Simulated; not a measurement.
## Fe(100) / 4.25 Å vacuum / Fe(100): current against voltage

How does Fe(100) / 4.25 Å vacuum / Fe(100) conduct as the bias rises, and where does the voltage fall?

Calculated with an electronic-structure code; plane-wave DFT, PBE, PAW files, collinear spin; density and current solved under bias between two reservoirs (Landauer), atoms on ideal sites; PAW set soft_1.

### Step 1. The structure

The cell holds 34 atoms: 34 Fe. Cell: a = 2.866 Å, b = 2.866 Å, c = 64.114 Å, α = 90.0°, β = 90.0°, γ = 90.0°. It derives from Fe. Regions: left lead, 17 atoms (17 Fe); right lead, 17 atoms (17 Fe). Vacuum lies along c.

### Step 2. The bias sweep

The density is solved on a 7×7 mesh with one point along the slab's normal, since vacuum closes the cell; the transmission takes a finer 14×14 mesh, because tunnelling weighs small parts of the zone. The current is taken at 300 K, and the energy step of 0.036 eV resolves that Fermi function; the density is filled with the wider smearing of 0.1 eV, which the coarser mesh needs. The outer part of each lead acts as a reservoir.

File input.yaml:

```yaml
crystal:
  lattice:
    - [2.8665, 0.0, 0.0]
    - [0.0, 2.8665, 0.0]
    - [0.0, 0.0, 64.114]
  atoms:
    - { symbol: Fe, position: [0.0, 0.0, 0.1091805222], spin: 3.0 }
    - { symbol: Fe, position: [0.5, 0.5, 0.1315352341], spin: 3.0 }
    - { symbol: Fe, position: [0.0, 0.0, 0.153889946], spin: 3.0 }
    - { symbol: Fe, position: [0.5, 0.5, 0.176244658], spin: 3.0 }
    - { symbol: Fe, position: [0.0, 0.0, 0.1985993699], spin: 3.0 }
    - { symbol: Fe, position: [0.5, 0.5, 0.2209540818], spin: 3.0 }
    - { symbol: Fe, position: [0.0, 0.0, 0.2433087937], spin: 3.0 }
    - { symbol: Fe, position: [0.5, 0.5, 0.2656635056], spin: 3.0 }
    - { symbol: Fe, position: [0.0, 0.0, 0.2880182175], spin: 3.0 }
    - { symbol: Fe, position: [0.5, 0.5, 0.3103729295], spin: 3.0 }
    - { symbol: Fe, position: [0.0, 0.0, 0.3327276414], spin: 3.0 }
    - { symbol: Fe, position: [0.5, 0.5, 0.3550823533], spin: 3.0 }
    - { symbol: Fe, position: [0.0, 0.0, 0.3774370652], spin: 3.0 }
    - { symbol: Fe, position: [0.5, 0.5, 0.3997917771], spin: 3.0 }
    - { symbol: Fe, position: [0.0, 0.0, 0.4221464891], spin: 3.0 }
    - { symbol: Fe, position: [0.5, 0.5, 0.444501201], spin: 3.0 }
    - { symbol: Fe, position: [0.0, 0.0, 0.4668559129], spin: 3.0 }
    - { symbol: Fe, position: [0.0, 0.0, 0.5331440871], spin: 3.0 }
    - { symbol: Fe, position: [0.5, 0.5, 0.555498799], spin: 3.0 }
    - { symbol: Fe, position: [0.0, 0.0, 0.5778535109], spin: 3.0 }
    - { symbol: Fe, position: [0.5, 0.5, 0.6002082229], spin: 3.0 }
    - { symbol: Fe, position: [0.0, 0.0, 0.6225629348], spin: 3.0 }
    - { symbol: Fe, position: [0.5, 0.5, 0.6449176467], spin: 3.0 }
    - { symbol: Fe, position: [0.0, 0.0, 0.6672723586], spin: 3.0 }
    - { symbol: Fe, position: [0.5, 0.5, 0.6896270705], spin: 3.0 }
    - { symbol: Fe, position: [0.0, 0.0, 0.7119817825], spin: 3.0 }
    - { symbol: Fe, position: [0.5, 0.5, 0.7343364944], spin: 3.0 }
    - { symbol: Fe, position: [0.0, 0.0, 0.7566912063], spin: 3.0 }
    - { symbol: Fe, position: [0.5, 0.5, 0.7790459182], spin: 3.0 }
    - { symbol: Fe, position: [0.0, 0.0, 0.8014006301], spin: 3.0 }
    - { symbol: Fe, position: [0.5, 0.5, 0.823755342], spin: 3.0 }
    - { symbol: Fe, position: [0.0, 0.0, 0.846110054], spin: 3.0 }
    - { symbol: Fe, position: [0.5, 0.5, 0.8684647659], spin: 3.0 }
    - { symbol: Fe, position: [0.0, 0.0, 0.8908194778], spin: 3.0 }
magnetization:
  spin_polarized: true
kpoints:
  mp_grid: { grid: [7, 7, 1] }
hamiltonian:
  xc: pbe
  pseudopotentials: { kind: paw, paw: { folder: soft_1 } }
scf:
  occupations: { method: fermi_dirac, width: 0.1 }
  max_iter: 80
output:
  current_voltage:
    leads: [[7, 9], [24, 26]]
    bias: [0.3, 0.6, 1.0, 1.5, 2.0]
    kmesh: [14, 14]
    de: 0.036
    electrode_ends: [16, 17]
  write_potential: true
  write_density: true
  volumetric_format: npy
  elf: true
```

Launch:

```
dft run input.yaml --threads 4 --pin off --max-ram 15360MiB --backend cpu --events-out ev --progress --plain --runs-dir out
```

Numbers of over 12 decimals in the logs are rounded to 6 here.

Output:

```text
Engine: dft, aarch64-unknown-linux-gnu
Pseudopotentials: kind: paw
Pseudopotential: Fe, paw, valence charge 16, recommended cutoff 420 eV (normal), soft_1/Fe.paw
Functional definition: PBE
  parameter kappa = 0.804
  parameter beta = 0.066725
  exchange = pbe_x(kappa = kappa, mu = beta*pi^2/3)
  correlation = pbe_c(beta = beta)
Crystal: 34 atoms, lattice volume = 526.813 Å³
Basis set: ecut = 420 eV, 10291 PW (Γ)
Bands: 388, of which v1, the nominal top of the filled ones, is band 272 counted from 1 (271 counted from 0)
Symmetry: 16 space group operations
Space group: P4/mmm (ITA 123), of the structure as read, at distance tolerance 8.1e-5 Å
Magnetic group: BNS 123.339 (UNI 999), of the structure as read, at distance tolerance 8.1e-5 Å
k-points: 10 of 49
Non-local potential: Fe, projectors of the file, l = 0: 3, l = 1: 2, l = 2: 3, l = 3: 1
PAW form: soft (Blöchl's): semilocal exchange-correlation on the pseudo side does not see the compensation charge
PAW one-centre angular grid: Fe, 590 points (default); XC on 64 Gauss nodes
Initial density: superposition of atomic densities (neutral atoms: chi_scale 0, normalization atom)
Starting moments: Σ|m| = 102 μB on 34 of 34 sites
Initial wavefunctions: pseudopotential atomic-orbital guess
Functional: x = pbe(κ = 0.804, μ = 0.219515), c = pbe(β = 0.066725)
SCF iter   1: F=—  HF=-152331.684666 eV  |F-HF|=—  |Δ(HF+E_count)|=         —  Δρ=8.11e-2 (↑8.11e-2 ↓5.39e-2)  dr2=1.36e2  dr2_m=1.32e1  M=80.599 μB ∫|m|=81.906 μB  β_m=0.30  ethr=3.10e-3  ⟨swp⟩=6.3  Hψ=30392  notcnv=0  defer=593
Mixer restart at iter 1: flushing history
preconditioner: auto → LDOS  [metal: Δε(μ)=0.007 eV  Ē_g=7.755 eV  σ=0.100 eV  W_gap=0.02  n_scr=186 (ndim 8)  ℏωp=26.7 eV  f_vac=0.204  D(μ)=27.98/eV (n_scr^D=246)]
spin=Collinear: LDOS preconditioning applied to the charge; magnetization (m = ρ↑ − ρ↓) channel mixes plain (no charge-response kernel on spin).
SCF iter   2: F=—  HF=-152313.088950 eV  |F-HF|=—  |Δ(HF+E_count)|=    1.86e1  Δρ=2.79e-2 (↑1.63e-2 ↓2.79e-2)  dr2=1.12e1  dr2_m=1.96e0  M=84.405 μB ∫|m|=86.639 μB  β_m=0.32  ethr=3.10e-3  ⟨swp⟩=3.2  Hψ=14586  notcnv=0  defer=1065
SCF iter   3: F=—  HF=-152322.340870 eV  |F-HF|=—  |Δ(HF+E_count)|=    9.25e0  Δρ=1.73e-2 (↑1.39e-2 ↓1.73e-2)  dr2=3.41e-1  dr2_m=1.10e0  M=82.306 μB ∫|m|=85.011 μB  β_m=0.40  ethr=2.06e-3  ⟨swp⟩=3.0  Hψ=10296  notcnv=0  defer=1078
SCF iter   4: F=—  HF=-152328.139726 eV  |F-HF|=—  |Δ(HF+E_count)|=    5.80e0  Δρ=9.85e-3 (↑8.07e-3 ↓9.85e-3)  dr2=9.89e-1  dr2_m=3.56e-1  M=81.407 μB ∫|m|=84.601 μB  β_m=0.70  ethr=6.27e-5  ⟨swp⟩=3.1  Hψ=16059  notcnv=0  defer=1080
SCF iter   5: F=—  HF=-152331.236168 eV  |F-HF|=—  |Δ(HF+E_count)|=    3.10e0  Δρ=6.35e-3 (↑6.35e-3 ↓4.57e-3)  dr2=3.75e-1  dr2_m=7.31e-2  M=81.206 μB ∫|m|=84.863 μB  β_m=0.57  ethr=6.27e-5  ⟨swp⟩=2.5  Hψ=13340  notcnv=0  defer=1082
SCF iter   6: F=—  HF=-152331.707569 eV  |F-HF|=—  |Δ(HF+E_count)|=   4.71e-1  Δρ=2.42e-3 (↑2.42e-3 ↓1.99e-3)  dr2=1.70e-1  dr2_m=3.56e-3  M=80.893 μB ∫|m|=84.749 μB  β_m=0.57  ethr=6.27e-5  ⟨swp⟩=2.1  Hψ=13520  notcnv=0  defer=1088
SCF iter   7: F=—  HF=-152331.773850 eV  |F-HF|=—  |Δ(HF+E_count)|=   6.63e-2  Δρ=8.67e-4 (↑8.67e-4 ↓6.00e-4)  dr2=2.22e-2  dr2_m=8.08e-4  M=80.583 μB ∫|m|=84.539 μB  β_m=0.57  ethr=3.12e-5  ⟨swp⟩=2.0  Hψ=10870  notcnv=0  defer=1088
SCF iter   8: F=—  HF=-152331.775966 eV  |F-HF|=—  |Δ(HF+E_count)|=   2.12e-3  Δρ=5.19e-4 (↑5.19e-4 ↓2.65e-4)  dr2=1.78e-3  dr2_m=4.69e-4  M=80.476 μB ∫|m|=84.466 μB  β_m=0.57  ethr=4.08e-6  ⟨swp⟩=2.0  Hψ=10683  notcnv=0  defer=1088
SCF iter   9: F=—  HF=-152331.775763 eV  |F-HF|=—  |Δ(HF+E_count)|=   2.02e-4  Δρ=2.06e-4 (↑2.06e-4 ↓1.23e-4)  dr2=2.29e-4  dr2_m=8.26e-5  M=80.488 μB ∫|m|=84.478 μB  β_m=0.58  ethr=3.27e-7  ⟨swp⟩=2.7  Hψ=11573  notcnv=0  defer=1088
SCF iter  10: F=—  HF=-152331.775771 eV  |F-HF|=—  |Δ(HF+E_count)|=   7.67e-6  Δρ=1.12e-4 (↑1.12e-4 ↓6.53e-5)  dr2=1.42e-4  dr2_m=2.42e-5  M=80.486 μB ∫|m|=84.477 μB  β_m=0.56  ethr=4.21e-8  ⟨swp⟩=3.1  Hψ=14103  notcnv=0  defer=1088
SCF iter  11: F=—  HF=-152331.775767 eV  |F-HF|=—  |Δ(HF+E_count)|=   3.60e-6  Δρ=3.11e-5 (↑3.11e-5 ↓1.74e-5)  dr2=1.59e-5  dr2_m=1.79e-6  M=80.486 μB ∫|m|=84.478 μB  β_m=0.55  ethr=2.62e-8  ⟨swp⟩=2.0  Hψ=9943  notcnv=0  defer=1088
SCF iter  12: F=—  HF=-152331.775769 eV  |F-HF|=—  |Δ(HF+E_count)|=   1.30e-6  Δρ=1.69e-5 (↑1.69e-5 ↓8.62e-6)  dr2=1.94e-6  dr2_m=3.27e-7  M=80.486 μB ∫|m|=84.478 μB  β_m=0.49  ethr=2.92e-9  ⟨swp⟩=2.0  Hψ=10565  notcnv=0  defer=1088
SCF iter  13: F=—  HF=-152331.775769 eV  |F-HF|=—  |Δ(HF+E_count)|=   2.70e-7  Δρ=6.65e-6 (↑6.65e-6 ↓4.76e-6)  dr2=2.57e-7  dr2_m=9.69e-8  M=80.486 μB ∫|m|=84.478 μB  β_m=0.51  ethr=3.57e-10  ⟨swp⟩=2.7  Hψ=12690  notcnv=0  defer=1088
SCF iter  14: F=—  HF=-152331.775769 eV  |F-HF|=—  |Δ(HF+E_count)|=   2.51e-7  Δρ=2.87e-6 (↑2.56e-6 ↓2.87e-6)  dr2=9.35e-8  dr2_m=2.09e-8  M=80.487 μB ∫|m|=84.478 μB  β_m=0.64  ethr=4.72e-11  ⟨swp⟩=2.9  Hψ=13177  notcnv=0  defer=1088
SCF iter  15: F=—  HF=-152331.775769 eV  |F-HF|=—  |Δ(HF+E_count)|=   9.25e-8  Δρ=2.59e-6 (↑2.59e-6 ↓1.77e-6)  dr2=1.34e-7  dr2_m=4.43e-9  M=80.487 μB ∫|m|=84.478 μB  β_m=0.54  ethr=1.72e-11  ⟨swp⟩=3.0  Hψ=13486  notcnv=0  defer=1088
SCF iter  16: F=-152331.775769 eV  HF=-152331.775769 eV  |F-HF|=7.65e-8  |Δ(HF+E_count)|=   7.22e-9  Δρ=1.12e-6 (↑1.12e-6 ↓1.08e-6)  dr2=7.84e-8  dr2_m=1.56e-9  M=80.487 μB ∫|m|=84.478 μB  ethr=1.72e-11  ⟨swp⟩=12.3  Hψ=42394  notcnv=0
SCF 1 converged in 16 iterations: F = -152331.775769 eV  dr2 = 7.84e-8
  greatest PAW one-centre occupation: 1.001 electrons in one spin orbital (limit 2), on the Fe atom at site 17 (counted from 0), in its partial waves of l = 1
bias +0 V, iteration  1: dr2 2.34e-1 eV, mean Fermi level 12.5680 eV
bias +0 V, iteration  2: dr2 1.19e-1 eV, mean Fermi level 12.5703 eV
bias +0 V, iteration  3: dr2 2.59e-3 eV, mean Fermi level 12.5664 eV
bias +0 V, iteration  4: dr2 6.70e-4 eV, mean Fermi level 12.5706 eV
bias +0 V, iteration  5: dr2 9.65e-4 eV, mean Fermi level 12.5702 eV
bias +0 V, iteration  6: dr2 2.49e-4 eV, mean Fermi level 12.5706 eV
bias +0 V, iteration  7: dr2 2.04e-4 eV, mean Fermi level 12.5700 eV
bias +0 V, iteration  8: dr2 1.96e-5 eV, mean Fermi level 12.5709 eV
bias +0 V, iteration  9: dr2 7.97e-5 eV, mean Fermi level 12.5708 eV
bias +0 V, iteration 10: dr2 2.27e-5 eV, mean Fermi level 12.5706 eV
bias +0 V, iteration 11: dr2 1.33e-6 eV, mean Fermi level 12.5706 eV
bias +0 V, iteration 12: dr2 6.43e-7 eV, mean Fermi level 12.5707 eV
bias +0 V, iteration 13: dr2 2.06e-7 eV, mean Fermi level 12.5706 eV
bias +0 V, iteration 14: dr2 2.31e-7 eV, mean Fermi level 12.5707 eV
bias +0 V, iteration 15: dr2 1.35e-7 eV, mean Fermi level 12.5707 eV
bias +0 V, iteration 16: dr2 2.31e-8 eV, mean Fermi level 12.5707 eV
bias +0.3 V, iteration  1: dr2 4.72e2 eV, mean Fermi level 12.5807 eV
bias +0.3 V, iteration  2: dr2 6.46e1 eV, mean Fermi level 12.5679 eV
bias +0.3 V, iteration  3: dr2 6.79e-1 eV, mean Fermi level 12.5667 eV
bias +0.3 V, iteration  4: dr2 3.51e-1 eV, mean Fermi level 12.5774 eV
bias +0.3 V, iteration  5: dr2 5.71e-1 eV, mean Fermi level 12.5572 eV
bias +0.3 V, iteration  6: dr2 1.02e-1 eV, mean Fermi level 12.5737 eV
bias +0.3 V, iteration  7: dr2 2.02e-1 eV, mean Fermi level 12.5639 eV
bias +0.3 V, iteration  8: dr2 1.43e-1 eV, mean Fermi level 12.5693 eV
bias +0.3 V, iteration  9: dr2 4.42e-3 eV, mean Fermi level 12.5708 eV
bias +0.3 V, iteration 10: dr2 7.90e-3 eV, mean Fermi level 12.5719 eV
bias +0.3 V, iteration 11: dr2 1.13e-3 eV, mean Fermi level 12.5719 eV
bias +0.3 V, iteration 12: dr2 1.95e-3 eV, mean Fermi level 12.5708 eV
bias +0.3 V, iteration 13: dr2 4.54e-4 eV, mean Fermi level 12.5710 eV
bias +0.3 V, iteration 14: dr2 2.12e-4 eV, mean Fermi level 12.5717 eV
bias +0.3 V, iteration 15: dr2 4.48e-5 eV, mean Fermi level 12.5714 eV
bias +0.3 V, iteration 16: dr2 3.33e-5 eV, mean Fermi level 12.5714 eV
bias +0.3 V, iteration 17: dr2 1.28e-4 eV, mean Fermi level 12.5712 eV
bias +0.3 V, iteration 18: dr2 2.48e-6 eV, mean Fermi level 12.5713 eV
bias +0.3 V, iteration 19: dr2 1.66e-6 eV, mean Fermi level 12.5713 eV
bias +0.3 V, iteration 20: dr2 1.07e-6 eV, mean Fermi level 12.5713 eV
bias +0.3 V, iteration 21: dr2 2.39e-7 eV, mean Fermi level 12.5713 eV
bias +0.3 V, iteration 22: dr2 1.69e-7 eV, mean Fermi level 12.5713 eV
bias +0.3 V, iteration 23: dr2 9.19e-8 eV, mean Fermi level 12.5713 eV
bias +0.6 V, iteration  1: dr2 5.23e-2 eV, mean Fermi level 12.5721 eV
[...]
bias +2 V, iteration 14: dr2 1.21e-4 eV, mean Fermi level 12.5849 eV
bias +2 V, iteration 15: dr2 1.66e-5 eV, mean Fermi level 12.5850 eV
bias +2 V, iteration 16: dr2 1.80e-5 eV, mean Fermi level 12.5850 eV
bias +2 V, iteration 17: dr2 1.74e-5 eV, mean Fermi level 12.5850 eV
bias +2 V, iteration 18: dr2 1.76e-5 eV, mean Fermi level 12.5850 eV
bias +2 V, iteration 19: dr2 1.12e-5 eV, mean Fermi level 12.5850 eV
bias +2 V, iteration 20: dr2 5.88e-7 eV, mean Fermi level 12.5850 eV
bias +2 V, iteration 21: dr2 4.23e-7 eV, mean Fermi level 12.5850 eV
bias +2 V, iteration 22: dr2 4.58e-7 eV, mean Fermi level 12.5850 eV
bias +2 V, iteration 23: dr2 3.13e-7 eV, mean Fermi level 12.5850 eV
bias +2 V, iteration 24: dr2 1.38e-7 eV, mean Fermi level 12.5850 eV
bias +2 V, iteration 25: dr2 2.58e-8 eV, mean Fermi level 12.5850 eV
transmission: 218 of 2160 steps passed
transmission: 432 of 2160 steps passed
[...]
transmission: 2520 of 2520 steps passed
WARN: The output density's exchange-correlation potential varies sharply where the density is thin. Do not read a vacuum level from v_tot or v_xc, or from such a field of the output density. On a cell that repeats whose density bears no net charge and no dipole along the vacuum's axis use v_es (v_loc + v_h of the components); under efield.dipole_correction with no amplitude use v_es + v_field, which holds any externa [...]
SCF converged after 16 iterations
Magnetization: 80.4867 μB (312.2433 up, 231.7567 down)
Absolute magnetization: 84.4820 μB (∫|ρ↑−ρ↓|, with the PAW one-centre terms)
Spin contamination: 1.4250 ħ² per cell (⟨S²⟩ above its minimum at these occupations)
Per-site moments (μB) at R_I (Å): [(2.983633, 1.024016), (2.415609, 1.024016), (2.413194, 1.024016), (2.292790, 1.024016), (2.296017, 1.024016), (2.275842, 1.024016), (2.279132, 1.024016), (2.271617, 1.024016), (2.274916, 1.024016), (2.272020, 1.024016), (2.277613, 1.024016), (2.277764, 1.024016), (2.291751, 1.024016), (2.295878, 1.024016), (2.402005, 1.024016), (2.415323, 1.024016), (2.998498, 1.024016), (2.998498,  [...]
Free energy (F): -152331.775769 eV
Harris-Foulkes:  -152331.775769 eV  (|F-HF|=7.65e-8)
Internal energy: -152330.620498 eV  (E = F + TS)
E sigma→0 (E₀):  -152331.198133 eV
Entropy (-TS):   -1.155271 eV (-33.979 meV/atom)
Fermi energy:    12.564730 eV
--- Per-component energies (eV) ---
  E_band       = -10416.001377
  E_kinetic    = 11190.465978
  E_local      = -1181802.827211  (includes V_loc(G=0)·N_el)
  E_nonlocal   = 9861.313972
  E_hartree    = 583104.163536
  E_xc         = -3741.069131
  E_vxc        = -4804.009351  (∫ρ·V_xc dr)
  E_paw        = -46993.912564  (= ΣΔE_a)
  E_vpaw       = -11068.948607  (= ΣTr[D̂ρ^β])
  E_aug_tail   = -0.036202  (compensation charges beyond the density's cutoff)
  E_ewald      = 476051.281125
  E_smearing   = -1.155271  (= −TS)
  E_closure    = -0.000000  (closes the sum)
  Σ components = -152331.775769   (vs F -152331.775769, Δ=0.00e0)
--- Band table (eV; the first three rows and the last of 20) ---
  k-point 0 ↑: bands = [... 268 lower, 11.3567, 11.3567, 11.3588, 11.3589, 11.4540, 11.4540, 11.4975, 11.4994, ... 112 higher]
  k-point 1 ↑: bands = [... 268 lower, 11.3198, 11.3218, 11.3317, 11.3389, 11.4254, 11.4292, 11.5056, 11.5092, ... 112 higher]
  k-point 2 ↑: bands = [... 268 lower, 11.3548, 11.3567, 11.3631, 11.3658, 11.3680, 11.3763, 11.4216, 11.4221, ... 112 higher]
  k-point 9 ↓: bands = [... 268 lower, 14.4983, 14.4983, 14.5039, 14.5114, 14.5175, 14.5185, 14.5240, 14.5249, ... 112 higher]
--- Current–voltage curve ---
  leads      : [7, 9] from 7.00 to 29.93 and [24, 26] from 34.18 to 57.11 Å, reservoirs outside 21.59 and 42.52
  electrodes : end at 29.93 and 34.18 Å
  density    : 412 bands, filled at a thermal energy of 1.000e-1 eV; current at 300 K
  bias (V)   current (A)   every other point   every other energy   edges, levels   drop (V)   electrons moved   misfit (meV)   iterations
        +0      0.0000e0            0.0000e0             0.0000e0        0.0000e0     +0.000            0.00e0           40.9   16
      +0.3     3.6812e-6           3.9086e-6            3.6967e-6       3.7850e-8     +0.276           3.30e-3           42.7   23
      +0.6     7.2174e-6           7.3994e-6            7.2290e-6       5.5592e-8     +0.550           8.23e-3           44.0   18
        +1     1.1629e-5           1.1174e-5            1.1635e-5       3.2203e-7     +0.917           1.38e-2           43.7   19
      +1.5     1.6904e-5           1.5437e-5            1.6949e-5       3.6090e-7     +1.379           2.49e-2           45.6   18
        +2     2.2196e-5           2.0667e-5            2.2114e-5       4.0800e-7     +1.819           3.25e-2           49.5   25
  At 0 V the conductance is 1.3114e-5 S, 1.5960e14 S/m².
```

Elapsed: 2.3 h, on 4 threads of Arm Neoverse V1, shared host; peak memory 8.8 GiB; 8.9 h of CPU time.

This step gave:

```
free energy                 : -152331.7758 eV
energy at zero smearing     : -152331.1981 eV
Fermi energy                : 12.56 eV
magnetization               : 80.49 μB
absolute magnetization      : 84.48 μB
conductance at 0 V          : 1.60e14 S/m²
conductance at 0 V per cell : 0.1693 G₀
current at 0.3 V            : 3.68e-6 A
voltage drop at 0.3 V       : 0.2762 V
current at 0.6 V            : 7.22e-6 A
voltage drop at 0.6 V       : 0.5501 V
current at 1 V              : 1.16e-5 A
voltage drop at 1 V         : 0.9170 V
current at 1.5 V            : 1.69e-5 A
voltage drop at 1.5 V       : 1.379 V
current at 2 V              : 2.22e-5 A
```

Cell area 8.217 Å². Current through one cell against bias:

| bias (V) | I (μA) | current ampere up (μA) | current_ampere down (μA) |
| --- | --- | --- | --- |
| 0.000 | 0 | 0 | 0 |
| 0.300 | 3.68 | 2.61 | 1.07 |
| 0.600 | 7.22 | 5.20 | 2.01 |
| 1.000 | 11.6 | 8.70 | 2.93 |
| 1.500 | 16.9 | 12.6 | 4.33 |
| 2.000 | 22.2 | 16.3 | 5.86 |

Curves for up to five of the biases; the window between the two Fermi levels is ±V/2. The transmission per spin, zone mean, spin up by energy, zero at the mean Fermi level; read off at these points:

| energy (eV) | 0 V | 0.3 V | 0.6 V | 1.5 V | 2 V |
| --- | --- | --- | --- | --- | --- |
| -1.20 | - | - | - | - | 0.117 |
| -1.10 | - | - | - | - | 0.110 |
| -1.00 | - | - | - | 0.0929 | 0.104 |
| -0.90 | - | - | - | 0.100 | 0.130 |
| -0.80 | - | - | - | 0.0874 | 0.134 |
| -0.70 | - | - | - | 0.0998 | 0.110 |
| -0.60 | - | - | - | 0.128 | 0.131 |
| -0.58 | - | - | - | 0.134 | 0.140 |
| -0.50 | - | - | 0.154 | 0.0872 | 0.136 |
| -0.40 | - | 0.171 | 0.169 | 0.0999 | 0.160 |
| -0.30 | - | 0.193 | 0.180 | 0.181 | 0.120 |
| -0.20 | 0.199 | 0.204 | 0.198 | 0.193 | 0.133 |
| -0.10 | 0.214 | 0.215 | 0.217 | 0.202 | 0.174 |
| 0.00 | 0.226 | 0.226 | 0.229 | 0.227 | 0.206 |
| 0.10 | 0.235 | 0.229 | 0.242 | 0.235 | 0.239 |
| 0.18 | 0.282 | 0.250 | 0.251 | 0.257 | 0.236 |
| 0.20 | 0.273 | 0.248 | 0.255 | 0.269 | 0.242 |
| 0.30 | - | 0.279 | 0.257 | 0.277 | 0.257 |
| 0.40 | - | 0.307 | 0.267 | 0.295 | 0.271 |
| 0.50 | - | - | 0.306 | 0.305 | 0.288 |
| 0.54 | - | - | 0.319 | 0.310 | 0.287 |
| 0.60 | - | - | - | 0.318 | 0.304 |
| 0.70 | - | - | - | 0.330 | 0.316 |
| 0.80 | - | - | - | 0.345 | 0.321 |
| 0.90 | - | - | - | 0.364 | 0.332 |
| 0.94 | - | - | - | 0.376 | 0.339 |
| 1.00 | - | - | - | 0.370 | 0.347 |
| 1.10 | - | - | - | - | 0.352 |
| 1.20 | - | - | - | - | 0.360 |

Curves for up to five of the biases; the window between the two Fermi levels is ±V/2. Table of transmission per spin, zone mean, spin down by energy, zero at the mean Fermi level; read off at these points:

| energy (eV) | 0 V | 0.3 V | 0.6 V | 1.5 V | 2 V |
| --- | --- | --- | --- | --- | --- |
| -1.26 | - | - | - | - | 0.0176 |
| -1.15 | - | - | - | - | 0.00202 |
| -1.04 | - | - | - | 0.00784 | 0.00270 |
| -0.97 | - | - | - | 0.00734 | 0.00171 |
| -0.86 | - | - | - | 0.00753 | 0.00330 |
| -0.76 | - | - | - | 0.00609 | 0.0106 |
| -0.65 | - | - | - | 0.0308 | 0.00823 |
| -0.54 | - | - | 0.0370 | 0.0287 | 0.00288 |
| -0.47 | - | - | 0.101 | 0.0150 | 0.00664 |
| -0.36 | - | 0.148 | 0.0986 | 0.0284 | 0.0255 |
| -0.25 | 0.137 | 0.135 | 0.112 | 0.0452 | 0.0229 |
| -0.14 | 0.150 | 0.106 | 0.109 | 0.0506 | 0.0732 |
| -0.04 | 0.0981 | 0.134 | 0.0840 | 0.101 | 0.109 |
| 0.00 | 0.116 | 0.0768 | 0.107 | 0.105 | 0.0919 |
| 0.04 | 0.106 | 0.0388 | 0.0983 | 0.128 | 0.116 |
| 0.14 | 0.141 | 0.0979 | 0.0533 | 0.134 | 0.200 |
| 0.25 | 0.114 | 0.0688 | 0.0508 | 0.145 | 0.207 |
| 0.36 | - | 0.0721 | 0.0452 | 0.169 | 0.192 |
| 0.47 | - | - | 0.0722 | 0.0680 | 0.133 |
| 0.54 | - | - | 0.0864 | 0.0524 | 0.0869 |
| 0.65 | - | - | - | 0.0679 | 0.0849 |
| 0.76 | - | - | - | 0.0952 | 0.0693 |
| 0.86 | - | - | - | 0.0305 | 0.0578 |
| 0.97 | - | - | - | 0.0512 | 0.0753 |
| 1.04 | - | - | - | 0.0887 | 0.104 |
| 1.15 | - | - | - | - | 0.146 |
| 1.26 | - | - | - | - | 0.169 |

(Part 1 of 2 ends here.)

[Logs are printed without paths, hosts, clocks, repeated set-up lines and the standing remarks that a program may print on its own settings, such as how far it seeks lower states.]

[Hosts, paths, dates, database ids (printed as entryN), source tags and the programs' standing remarks are cut or masked in the printed files.]
